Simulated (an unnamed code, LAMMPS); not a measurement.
# Zn23Cd16S39 with crystalline order left by the classical run (78 atoms) in motion, part 2 of 2

How do the atoms of Zn23Cd16S39 with crystalline order left by the classical run (78 atoms) move, and what local order do they keep?

unnamed code; Kohn-Sham DFT, LDA, PAW (set soft_2), plane waves.

The cell: 23 Zn, 16 Cd and 39 S. The quench rate of 5 K/ps is orders of magnitude faster than experiment. The network of bonds at the start is that of the classical potential that made the cell. Sampling is at Γ alone, for a cell whose shortest periodic width is 12 Å.

So far. Step 3 (Dynamics started at 300 K): Mean square displacement from the first frame to the last: Zn 0.17 Å², Cd 0.066 Å², S 0.11 Å².

### 3. Dynamics started at 300 K (continued)

Mean square displacement against time lag:

```csv
time lag (fs),Cd (Å²),S (Å²),Zn (Å²)
2.0,3.8e-5,1.4e-4,9.5e-5
4.0,1.5e-4,5.8e-4,3.8e-4
6.0,3.4e-4,0.00130,8.6e-4
8.0,6.1e-4,0.00231,0.00153
10.0,9.5e-4,0.00360,0.00239
12.0,0.00136,0.00517,0.00344
14.0,0.00184,0.00699,0.00467
16.0,0.00240,0.00907,0.00610
18.0,0.00303,0.0114,0.00770
20.0,0.00372,0.0139,0.00948
22.0,0.00448,0.0167,0.0114
24.0,0.00531,0.0196,0.0136
26.0,0.00620,0.0227,0.0158
28.0,0.00715,0.0259,0.0183
30.0,0.00817,0.0292,0.0209
32.0,0.00924,0.0327,0.0236
34.0,0.0104,0.0362,0.0265
36.0,0.0115,0.0397,0.0295
38.0,0.0128,0.0433,0.0327
40.0,0.0141,0.0469,0.0360
42.0,0.0154,0.0505,0.0394
44.0,0.0168,0.0540,0.0429
46.0,0.0182,0.0575,0.0465
48.0,0.0196,0.0609,0.0502
52.0,0.0226,0.0675,0.0579
```

Over the second half of 104 fs the temperature averages 552 K, rising from about 517 to 601 K (means over the first and last quarter of that half). The conserved energy stays within 0.060 meV/atom, peak to peak. From first frame to last Zn has the largest mean square displacement, 0.17 Å² at the end; the farthest move is 0.97 Å. The mean temperature of 552 K lies well off the 300 K of the input, so the thermostat hasn't yet brought the run to equilibrium. The count of bonds goes from 144 in the first frame to 143 in the last, by one set of cutoffs: 1 pairs passed out of them and 0 came within. The run spans 0.10 ps, too short for its means to be equilibrium values.

### 4. Local order late in the run

The g(r) is a mean over the second half; what follows it is taken at the last frame.

Density 4.14 g/cm³, 23.43 Å³ an atom.

Mean of 15 frames. g(r), total and by pair (bins of 0.2 Å):

```csv
r (Å),total,S-S,S-Zn,S-Cd,Zn-Zn,Zn-Cd,Cd-Cd
2.00,0.08,0.00,0.27,0.00,0.00,0.00,0.00
2.20,1.71,0.00,5.54,0.36,0.00,0.00,0.00
2.40,2.64,0.00,5.76,4.58,0.00,0.00,0.00
2.60,1.22,0.00,1.18,4.24,0.00,0.00,0.00
2.80,0.26,0.02,0.20,0.95,0.00,0.00,0.00
3.00,0.05,0.01,0.00,0.12,0.24,0.00,0.00
3.20,0.10,0.14,0.00,0.06,0.37,0.04,0.37
3.40,0.36,0.79,0.03,0.04,0.76,0.33,0.98
3.60,0.85,1.89,0.15,0.00,2.11,0.95,0.86
3.80,1.88,3.42,0.25,0.20,4.30,3.25,3.34
4.00,2.20,3.51,0.79,0.62,3.71,3.72,4.47
4.20,1.61,2.17,0.92,1.15,1.77,2.26,3.21
4.40,1.23,0.88,1.79,1.52,0.59,0.77,0.71
4.60,1.09,0.25,1.83,2.17,0.00,0.27,0.27
4.80,0.81,0.16,1.44,1.47,0.08,0.23,0.13
5.00,0.66,0.35,0.88,1.09,0.37,0.33,0.52
5.20,0.62,0.34,0.70,1.01,0.51,0.47,0.56
5.40,0.74,0.64,0.76,0.75,0.75,0.86,0.90
5.60,0.87,0.74,1.27,0.82,0.45,0.67,0.51
5.80,1.07,0.66,1.61,1.24,0.74,0.91,0.08
6.00,1.10,0.82,1.38,1.33,0.58,1.10,0.73
```

Bonds by pair of elements; cutoffs follow the first minimum of g(r), held within bounds set by covalent radii, and pairs that aren't listed don't count as bonded:

```csv
pair A-B,cutoff (Å),bonds,mean length (Å),spread (Å),shortest (Å),B about A,A about B
S-Zn,3.02,87,2.34,0.134,2.10,2.23,3.78
S-Cd,3.12,56,2.53,0.124,2.31,1.44,3.5
```

How many atoms have how many bonded neighbours:

```csv
element,mean,2,3,4
Cd,3.5,0,8,8
S,3.67,2,9,28
Zn,3.78,0,5,18
```

Bond angles (no mean is given where the spread exceeds 20°):

```csv
angle,count,mean (°),spread (°)
S-Zn-S,123,110,9.3
Cd-S-Zn,87,110,8.3
Zn-S-Zn,74,112,10.7
S-Cd-S,72,110,9.9
Cd-S-Cd,36,106,7.1
```

Bond length by coordination (bonds to H left out):

```csv
element,coordination,atoms,mean bond length (Å)
Cd,3,8,2.52
Cd,4,8,2.53
S,2,2,2.37
S,3,9,2.29
S,4,28,2.45
Zn,3,5,2.29
Zn,4,18,2.35
```

Rings of the network by King's shortest-path rule, up to 12 atoms, one path for each pair of neighbours; H, halogens, alkali and alkaline-earth atoms are left out, and the last column divides by all other atoms, bonded or not:

```csv
ring size (atoms),rings,per network atom
6,97,1.24
8,14,0.179
10,6,0.077
```

For some of the pairs, g(r) has its first main peak near 3.9 Å (S-S), 2.3 Å (S-Zn), 2.5 Å (S-Cd), 3.9 Å (Zn-Zn) and 3.9 Å (Zn-Cd). Counting bonds as in the table, 50 % of Cd atoms have 3 and as many 4, 72 % of S atoms have 4 and 78 % of Zn atoms have 4 bonded neighbours. The S-Zn-S angle averages 110° with a spread of 9°. Rings of 6 atoms are the most common (83 % of those counted); sizes run from 6 to 10.

### 5. Single point at the last frame

The last frame is solved again with fuller output, to read the electronic structure of a thermally displaced geometry.

File input.yaml:

```yaml
crystal:
  lattice:
    - [12.2258, 0.0, 0.0]
    - [0.0, 12.2258, 0.0]
    - [0.0, 0.0, 12.2258]
  atoms:
    - { symbol: Zn, position: [0.12557, 0.61177, 0.03225] }
    - { symbol: Zn, position: [0.64662, 0.23727, 0.41864] }
    - { symbol: Zn, position: [0.64522, 0.40693, 0.16117] }
    - { symbol: Zn, position: [0.60842, 0.06447, 0.70671] }
    - { symbol: Zn, position: [0.01405, 0.89005, 0.02687] }
    - { symbol: Zn, position: [0.28618, 0.91169, 0.10028] }
    - { symbol: Zn, position: [0.39825, 0.64436, 0.92393] }
    - { symbol: Zn, position: [0.52586, 0.33838, 0.89094] }
    - { symbol: Zn, position: [0.76592, 0.30442, 0.71576] }
    - { symbol: Zn, position: [0.42976, 0.47982, 0.36189] }
    - { symbol: Zn, position: [0.03162, 0.95419, 0.30041] }
    - { symbol: Zn, position: [0.52783, 0.7058, 0.18448] }
    - { symbol: Zn, position: [0.84259, 0.66142, 0.21632] }
    - { symbol: Zn, position: [0.8336, 0.47955, 0.44607] }
    - { symbol: Zn, position: [0.09585, 0.50398, 0.3288] }
    - { symbol: Zn, position: [0.91229, 0.40118, 0.97995] }
    - { symbol: Zn, position: [0.98686, 0.74718, 0.52642] }
    - { symbol: Zn, position: [0.32822, 0.4472, 0.11848] }
    - { symbol: Zn, position: [0.8571, 0.04767, 0.5215] }
    - { symbol: Zn, position: [0.95431, 0.54932, 0.76994] }
    - { symbol: Zn, position: [0.01083, 0.12772, 0.81473] }
    - { symbol: Zn, position: [0.34106, 0.09159, 0.8557] }
    - { symbol: Zn, position: [0.71795, 0.58013, 0.93896] }
    - { symbol: Cd, position: [0.24799, 0.54159, 0.64482] }
    - { symbol: Cd, position: [0.58234, 0.91664, 0.97856] }
    - { symbol: Cd, position: [0.22804, 0.1938, 0.27179] }
    - { symbol: Cd, position: [0.82007, 0.85357, 0.76636] }
    - { symbol: Cd, position: [0.37629, 0.25279, 0.58048] }
    - { symbol: Cd, position: [0.40903, 0.81911, 0.65436] }
    - { symbol: Cd, position: [0.14098, 0.82223, 0.80445] }
    - { symbol: Cd, position: [0.68057, 0.76095, 0.48606] }
    - { symbol: Cd, position: [0.1751, 0.02271, 0.56493] }
    - { symbol: Cd, position: [0.28682, 0.76173, 0.39174] }
    - { symbol: Cd, position: [0.20832, 0.33929, 0.89344] }
    - { symbol: Cd, position: [0.03286, 0.3006, 0.56257] }
    - { symbol: Cd, position: [0.46119, 0.99553, 0.40249] }
    - { symbol: Cd, position: [0.70074, 0.98093, 0.23101] }
    - { symbol: Cd, position: [0.59122, 0.52677, 0.60994] }
    - { symbol: Cd, position: [0.90969, 0.24864, 0.28405] }
    - { symbol: S, position: [0.06085, 0.49038, 0.90284] }
    - { symbol: S, position: [0.96784, 0.73484, 0.10262] }
    - { symbol: S, position: [0.84589, 0.86262, 0.5672] }
    - { symbol: S, position: [0.51782, 0.36209, 0.47426] }
    - { symbol: S, position: [0.36986, 0.45173, 0.93502] }
    - { symbol: S, position: [0.69136, 0.77104, 0.26213] }
    - { symbol: S, position: [0.71544, 0.16534, 0.5814] }
    - { symbol: S, position: [0.23673, 0.74176, 0.97512] }
    - { symbol: S, position: [0.64607, 0.43405, 0.79145] }
    - { symbol: S, position: [0.27713, 0.94999, 0.72071] }
    - { symbol: S, position: [0.58351, 0.11718, 0.28939] }
    - { symbol: S, position: [0.79634, 0.50635, 0.08607] }
    - { symbol: S, position: [0.87793, 0.25717, 0.86015] }
    - { symbol: S, position: [0.13164, 0.99215, 0.11894] }
    - { symbol: S, position: [0.00444, 0.11612, 0.61214] }
    - { symbol: S, position: [0.42164, 0.62957, 0.71803] }
    - { symbol: S, position: [0.17594, 0.15476, 0.85312] }
    - { symbol: S, position: [0.5904, 0.26626, 0.05479] }
    - { symbol: S, position: [0.40552, 0.01176, 0.0074] }
    - { symbol: S, position: [0.0761, 0.31077, 0.36114] }
    - { symbol: S, position: [0.06409, 0.66872, 0.66969] }
    - { symbol: S, position: [0.40363, 0.83853, 0.24363] }
    - { symbol: S, position: [0.26333, 0.56504, 0.43064] }
    - { symbol: S, position: [0.50495, 0.51228, 0.19963] }
    - { symbol: S, position: [0.93662, 0.60509, 0.37062] }
    - { symbol: S, position: [0.74308, 0.36101, 0.32075] }
    - { symbol: S, position: [0.11322, 0.86268, 0.43254] }
    - { symbol: S, position: [0.87208, 0.05256, 0.32204] }
    - { symbol: S, position: [0.69051, 0.9892, 0.83805] }
    - { symbol: S, position: [0.56369, 0.7103, 0.99719] }
    - { symbol: S, position: [0.81194, 0.65891, 0.80259] }
    - { symbol: S, position: [0.16431, 0.50044, 0.16122] }
    - { symbol: S, position: [0.30246, 0.1168, 0.44699] }
    - { symbol: S, position: [0.88156, 0.42315, 0.61723] }
    - { symbol: S, position: [0.21009, 0.34963, 0.65114] }
    - { symbol: S, position: [0.46817, 0.18686, 0.76545] }
    - { symbol: S, position: [0.386, 0.26794, 0.1615] }
    - { symbol: S, position: [0.55635, 0.9119, 0.55445] }
    - { symbol: S, position: [0.98691, 0.94032, 0.85576] }
kpoints:
  mp_grid: { grid: [1, 1, 1] }
hamiltonian:
  xc: lda
scf:
  occupations: { method: gaussian, width: 0.025 }
output:
  forces: true
  stress: true
  populations: true
  dos:
    method: { smearing: { sigma: 0.1 } }
    de: 0.1
    projected: { site_lists: { Cd: [Cd], S: [S], Zn: [Zn] } }
  eigenvalues: true
  write_density: true
  write_potential: true
  volumetric_format: npy
```

Started as:

```sh
dft run input.yaml --threads 4 --pin off --max-ram 8192MiB --backend cpu --events-out ev --progress --plain --runs-dir out
```

Numbers of over 12 decimals in the logs are rounded to 6 here.

The program printed:

```text
[...]
Crystal: 78 atoms, lattice volume = 1827.393 Å³
Basis set: ecut = 420 eV, 35729 PW (Γ)
Bands: 498, of which v1, the nominal top of the filled ones, is band 415 counted from 1 (414 counted from 0)
Symmetry: 1 space group operations
[...]
k-points: 1
[...]
SCF iter   1: F=—  HF=-238497.666426 eV  |F-HF|=—  |Δ(HF+E_count)|=         —  Δρ=8.73e-3  dr2=2.76e0  ethr=1.77e-3  ⟨swp⟩=6.0  Hψ=1809  notcnv=0  defer=31
[...]
SCF iter  13: F=-238497.064234 eV  HF=-238497.064234 eV  |F-HF|=2.73e-8  |Δ(HF+E_count)|=   7.34e-8  Δρ=1.48e-6  dr2=7.82e-8  ethr=1.20e-11  ⟨swp⟩=15.0  Hψ=3699  notcnv=0
SCF 1 converged in 13 iterations: F = -238497.064234 eV  dr2 = 7.82e-8
[...]
SCF converged after 13 iterations
Free energy (F): -238497.064234 eV
[...]
Internal energy: -238497.064222 eV  (E = F + TS)
E sigma→0 (E₀):  -238497.064228 eV
Entropy (-TS):   -0.000012 eV (-0.000 meV/atom)
Fermi energy:    5.621944 eV
[...]
--- Forces (eV/Å), atoms counted from 1 ---
  atom   1  Zn    -1.09162533     1.05735165    -0.22914389
  atom   2  Zn    -0.18857448    -0.46594540     0.08849961
  atom   3  Zn     0.64803283    -0.40760172    -0.42860726
  atom   4  Zn    -0.91343170     0.77238572    -1.17895022
  atom   5  Zn    -0.17792048    -0.19114048    -0.03556114
  atom   6  Zn     0.96169401    -1.08988712    -0.15248060
  atom   7  Zn    -0.13280745     0.03365717    -0.52250893
  atom   8  Zn    -0.33291898    -0.30698409     0.27751831
  atom   9  Zn     0.16632333     0.11825689    -0.05749488
  atom  10  Zn    -0.44347593    -0.09203345     0.32083798
  atom  11  Zn     0.29385436     0.30330327    -1.11850962
  atom  12  Zn     0.16430978    -0.18688341    -0.09214231
  atom  13  Zn    -0.01155896     0.30222308    -0.35492543
  atom  14  Zn    -0.46376354    -0.51034795     0.28569161
[...]
atom  77  S     -0.16489054     0.00446680     0.56745079
  atom  78  S     -0.45497135     0.22150538    -0.07049655
  max |Σ_I F_I| component: 1.55e-4 eV/Å
--- Stress (GPa, compression-positive) ---
       -1.653021       0.386932       0.020136
        0.386932      -2.580474      -1.975762
        0.020136      -1.975762      -2.973082
  P = ⅓ Tr σ = -2.4022 GPa (-24.022 kbar)
--- Band table (eV) ---
[...]
--- Löwdin populations: 78 sites ---
  site symbol       q [e]
     0     Zn     10.7196
     1     Zn     10.7293
     2     Zn     10.7185
[...]
77      S      7.0142
  spilling = 0.009996 (of n_electrons = 830.000000)
```

It took 14 s on 4 threads of AMD EPYC 9R45, shared host; peak memory 2.6 GiB.

Read from the output:

* free energy: -238497.0642 eV
* free energy per atom: -3057.6547 eV/atom
* SCF cycles: 13
* pressure: -2.402 GPa
* r.m.s. force component: 0.5117 eV/Å
* longest force: 2.505 eV/Å
* Fermi energy: 5.622 eV
* spacing of highest filled and lowest empty level: 0.1391 eV
* spilling of the projection: 0.009996

Neighbours are counted within 3.02 Å (S-Zn), 3.12 Å (S-Cd), the cutoffs taken from the dynamics.

Length of the force by element and coordination:

```csv
element,coordination,atoms,mean length of the force (eV/Å),spread,least,most
Cd,all,16,0.692,0.264,0.266,1.29
Cd,3,8,0.703,0.340,0.266,1.29
Cd,4,8,0.681,0.155,0.422,0.879
S,all,39,0.773,0.444,0.261,2.51
S,2,2,0.689,0.293,0.396,0.982
S,3,9,1.04,0.585,0.561,2.51
S,4,28,0.693,0.358,0.261,1.94
Zn,all,23,0.840,0.480,0.165,1.68
Zn,3,5,0.710,0.306,0.264,1.20
Zn,4,18,0.876,0.512,0.165,1.68
```

Density of states as counts of states in windows of 1 eV (from the Fermi level), total and the larger projections:

```csv
from (eV),to (eV),total,Zn d,S p,Cd d,Zn s
-10,-9,0.0,0.0,0.0,0.0,0.0
-9,-8,74.4,0.7,3.5,69.1,0.2
-8,-7,119.3,31.5,5.3,80.2,0.6
-7,-6,196.1,181.9,8.1,2.4,1.1
-6,-5,14.2,2.0,7.6,0.3,3.2
-5,-4,39.6,3.1,23.5,1.0,4.9
-4,-3,37.2,2.1,27.4,0.9,1.6
-3,-2,53.6,2.4,45.5,1.1,0.8
-2,-1,60.9,2.4,53.4,1.4,0.4
-1,0,29.3,0.9,25.2,0.5,0.3
0,1,3.5,0.0,1.8,0.0,0.2
1,2,6.3,0.0,1.7,0.0,0.4
2,3,22.6,0.1,4.7,0.0,4.7
3,4,39.8,0.1,7.7,0.1,7.7
4,5,43.0,0.1,5.5,0.0,5.5
```

Between -26 and -10 eV lie 78 more states.

The stored curve holds about 702 of the 830 electrons; the rest, give or take the few that broadening carries across the Fermi level, lie in deeper levels below its range.

The levels nearest the highest filled one (over half full), pooled over k-points and spins:

```csv
level less the highest filled one (eV),occupation
-0.374,2
-0.316,2
-0.278,2
-0.118,2
-0.082,2
0,2
0.139,0
0.96,0
1.36,0
1.57,0
1.86,0
2.19,0
```

Electrostatic potential energy in the ac plane at fractional y = 0.253, with atoms of Zn and Cd and S within 0.2 Å of it. With pseudopotentials it is smooth inside the atoms' cores, unlike the true potential.

Ten even steps from '0' (-27 eV) to '9' (11 eV), each cell a mean:
```
9999999999999999998778999999999999
9999987788999999888899999999755689
9999886678999999877899999997200169
9999987788999998888899999997100058
9999999999999987678999999888522489
9999999999999975468999987546888999
9999999999999987789999985213789999
9999999999987788999999987435899999
7678999898743347899999988888999998
3236899998520014899999988889999985
2225899998521025899999988899999974
4457899999854457899988888999999986
8888999999998899998852137899999998
9888899999999999998720004899999999
8634789999999999999730015899988888
7523688778899999999976568898753346
7777775445899999999999999998520014
7899874334789999999999999998520014
8999986556774358999999999999753346
9999998888720004899999999999988788
9999999999830004898778999999999999
9999999999985458984102699999999999
9999999999999999971000389999999999
9999999999999999984101699999999999
```
Columns run along a (12.2 Å; values clipped at the 3rd and 97th percentile), rows up along c (12.2 Å). Atoms in or near the plane, at fractional coordinates: Zn at (0.65, 0.42), Cd at (0.38, 0.58), Cd at (0.91, 0.28), S at (0.88, 0.86), S at (0.59, 0.05), S at (0.39, 0.16).

Valence density in the ac plane at fractional y = 0.253, with atoms of Zn and Cd and S within 0.2 Å of it. It is the smooth field of the valence electrons, not physical close to the nuclei.

Values in e/Å³, 13 rows by 16 columns, each cell a mean:
```
 0  0  0  0  0  0  0  0  0  0  0  0  0  0  0  0
 0  0  0  1  0  0  0  0  0  0  0  0  0  1  1  0
 0  0  0  0  0  0  0  1  0  0  0  0  0  1  1  0
 0  0  0  0  0  0  0  1  0  0  0  0  1  0  0  0
 0  0  0  0  0  2  3  0  0  0  0  0  0  0  0  0
 4  1  0  0  0  8 13  1  0  0  0  0  0  0  0  1
 1  0  0  0  0  1  1  0  0  0  1  0  0  0  0  0
 0  1  0  0  0  0  0  0  0  1 11  1  0  0  0  0
 1  1  0  1  0  0  0  0  0  0  1  0  0  1  5  2
 0  0  0  2  1  0  0  0  0  0  0  0  0  1 13  4
 0  0  0  0  0  1  1  1  0  0  0  0  0  0  0  0
 0  0  0  0  0  1  1  0  0  1  1  0  0  0  0  0
 0  0  0  0  0  0  0  0  1  1  1  0  0  0  0  0
```
Columns run along a (12.2 Å), rows up along c (12.2 Å). Atoms in or near the plane, at fractional coordinates: Zn at (0.65, 0.42), Cd at (0.38, 0.58), Cd at (0.91, 0.28), S at (0.88, 0.86), S at (0.59, 0.05), S at (0.39, 0.16).

Within 0.4 eV of the Fermi level the largest share is S p (82 % of the projected weight).

Local excerpt of 10 atoms (numbers count through the whole input) about S53, which bears the longest force; x, y, z are measured from there.

```csv
atom,x,y,z,distance (Å),bonds,Fx,Fy,Fz (eV/Å)
S53,0.00,0.00,0.00,0.00,3,-1.16,1.04,1.96
Zn6,1.89,-0.98,-0.23,2.14,4,0.96,-1.09,-0.15
Zn5,-1.44,-1.25,-1.13,2.21,3,-0.18,-0.19,-0.04
Zn11,-1.22,-0.46,2.22,2.58,3,0.29,0.30,-1.12
Cd26,1.18,2.47,1.87,3.31,3,0.44,0.18,-0.27
S58,3.35,0.24,-1.36,3.62,3,0.55,-0.08,0.12
S78,-1.77,-0.63,-3.22,3.73,4,-0.45,0.22,-0.07
S41,-2.00,-3.15,-0.20,3.73,3,0.43,-0.41,-0.21
S47,1.28,-3.06,-1.76,3.76,4,0.84,0.42,-0.44
S56,0.54,1.99,-3.25,3.85,3,0.60,0.62,0.91
```

The column of bonds counts only the pairs S-Zn within 3.02 Å, S-Cd within 3.12 Å; other neighbours, such as metal atoms beside each other in a compound, aren't counted, and periodic images can show an atom twice.

### 6. Outcome

| Item | Value |
| --- | --- |
| mean temperature, second half | 551.6 K |
| temperature swing, second half | 41.65 K |
| slope of the conserved energy against time, by least squares | -0.4337 meV/atom/ps |
| free energy per atom | -3057.6547 eV/atom |
| pressure | -2.402 GPa |
| r.m.s. force component | 0.5117 eV/Å |
| spacing of highest filled and lowest empty level | 0.1391 eV |
| wall time of the 2 DFT runs | 5.1 min |

In words: Over the second half of 104 fs the temperature averages 552 K, rising from about 517 to 601 K (means over the first and last quarter of that half). The conserved energy stays within 0.060 meV/atom, peak to peak. The mean temperature of 552 K lies well off the 300 K of the input, so the thermostat hasn't yet brought the run to equilibrium. The count of bonds goes from 144 in the first frame to 143 in the last, by one set of cutoffs: 1 pairs passed out of them and 0 came within. The run spans 0.10 ps, too short for its means to be equilibrium values. Counting bonds as in the table, 50 % of Cd atoms have 3 and as many 4, 72 % of S atoms have 4 and 78 % of Zn atoms have 4 bonded neighbours. The highest filled and lowest empty levels lie only 0.14 eV apart (at Γ alone), which on so few k-points needn't be a gap.

Caveats: The network of bonds at the start is that of the classical potential that made the cell; in DFT 1 of its 144 bonded pairs passed out of the cutoffs and 0 came within them. The pressure of -2.4 GPa is that of one thermal frame at a volume set beforehand, without the kinetic term.

[Logs are printed without paths, hosts, clocks, repeated set-up lines and the standing remarks that a program may print on its own settings, such as how far it seeks lower states.]

[Hosts, paths, dates, database ids (printed as entryN), source tags and the programs' standing remarks are cut or masked in the printed files.]
